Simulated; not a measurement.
Records of electronic-structure calculations.

```json
{"subject": "Ca2Si (model cell, started as cuprite): the cell at rest", "lattice_ang": [[6.3618, 0.0, 0.0], [0.0, 6.3618, 0.0], [0.0, 0.0, 6.3618]], "atoms": [["Si", 1.0, 0.0, 1.0], ["Si", 0.5, 0.5, 0.5], ["Ca", 0.25, 0.25, 0.25], ["Ca", 0.75, 0.75, 0.25], ["Ca", 0.75, 0.25, 0.75], ["Ca", 0.25, 0.75, 0.75]], "method": "DFT PBEsol, scalar-relativistic, plane waves, PAW", "program": "unnamed code", "settings_of_one_run": "cutoff 420 eV, 6×6×6 k-mesh, Methfessel-Paxton occupations, smearing width 0.15 eV", "cost": "4 runs, 16 s in all on 8 threads of Arm Neoverse V2, shared host (the runs of this entry)", "notes": "The structure was built from a prototype and need not be the compound’s stable phase. The starting cell was built on a prototype and not taken from a measurement, so the phase need not exist.", "results": {"space_group_after_relaxation_within_0p01_a": "Pn-3m", "lattice_constant_a": "6.362 Å", "lattice_constant_b": "6.362 Å", "lattice_constant_c": "6.362 Å", "volume_per_atom": "42.9 Å³"}}
```

[Logs are printed without paths, hosts, clocks, repeated set-up lines and the standing remarks that a program may print on its own settings, such as how far it seeks lower states.]

[Hosts, paths, dates, database ids (printed as entryN), source tags and the programs' standing remarks are cut or masked in the printed files.]
